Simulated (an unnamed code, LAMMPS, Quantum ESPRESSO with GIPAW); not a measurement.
# Al8Ba3O15: 27Al MQMAS, from peak positions to sites

The model is an aluminate glass of 26 atoms, Al8Ba3O15, relaxed by DFT; shifts by GIPAW (PBE, against aqueous Al3+), field gradients by PAW. The triple-quantum MAS spectrum is simulated at 16.4 T (182.1 MHz, spin 5/2), sheared, with both axes in ppm so that δ_F1 = δ_iso − (10/17) δ_QIS and the centre of gravity δ_F2 = δ_iso + δ_QIS.

```csv
ridge,atoms,δ_F1 (ppm),δ_F2 (ppm)
1,1,110.71,24.39
2,1,92.09,81.38
3,1,90.71,86.95
4,1,82.70,53.18
5,1,82.11,76.23
6,1,81.98,71.33
7,1,77.23,51.41
8,1,57.19,49.10
```

Q: What are the isotropic shift and the quadrupolar product behind each ridge?

δ_iso = (17 δ_F1 + 10 δ_F2) / 27 and δ_QIS = (17/27)(δ_F2 − δ_F1) = −6000 (P_Q/ν0)² ppm, with P_Q = |C_Q| (1 + η²/3)^½.

```csv
ridge,δ_iso (ppm),P_Q (MHz),surroundings in the model,mean bond (Å),bridge angle (°)
1,78.7,17.33,Al[4],1.783,133
2,88.1,6.10,Al[4],1.764,121
3,89.3,3.62,Al[4],1.763,116
4,71.8,10.14,Al[4],1.790,143
5,79.9,4.52,Al[4],1.778,136
6,78.0,6.09,Al[4],1.789,134
7,67.7,9.48,Al[4],1.829,130
8,54.2,5.30,Al[5],1.910,139
```

The last columns come from the model and can't be read from the spectrum alone. Sites with P_Q over about 8 MHz are hard to excite and would be weak in a measured spectrum. By surroundings the 27Al shifts are Al[4]: 67.7 to 89.3; Al[5]: 54.2 ppm. Over the 7 sites of class Al[4], δ_iso falls with the mean bond length, by 3.3 ppm for each 0.01 Å (correlation -0.92; few points, so a rough guide). The shares of structural units belong to this one small cell, cooled at 20 K/ps, and are not those of a real glass; strain and the lack of motion tend to raise C_Q of tetrahedral and modifier sites. In tests on four oxide crystals this set-up gave field gradients 4 to 9 % above those of a second PAW code at oxygen, and 6 % below at Al in corundum. Spin-orbit coupling is missing, which matters for the heavy atoms and their light neighbours. The k mesh (2×2×2, shifted) is coarse and was not converged for this cell. The reference line of 27Al has a scatter of 4.0 ppm.

Measured cost of this study's runs, whether or not they are used above (PBE, Ba3Al8O15, 26 atoms, k-mesh 2×2×2), on shared hosts:

| program | run | cutoff | hardware | wall time |
| --- | --- | --- | --- | --- |
| unnamed code | SCF and fields at the nuclei | 420 eV | 4 threads of Arm Neoverse V2 | 7.8 s |

Each time is that of one step. Some steps read the files of earlier runs, which need not all be listed here.

[Logs are printed without paths, hosts, clocks, repeated set-up lines and the standing remarks that a program may print on its own settings, such as how far it seeks lower states.]

[Hosts, paths, dates, database ids (printed as entryN), source tags and the programs' standing remarks are cut or masked in the printed files.]

[Where a shifted k mesh is named, it is that of the shielding runs; field gradients and relaxations by the unnamed code can have run on the unshifted mesh.]

[This study's Quantum ESPRESSO runs used a patched development version (8.0dev).]
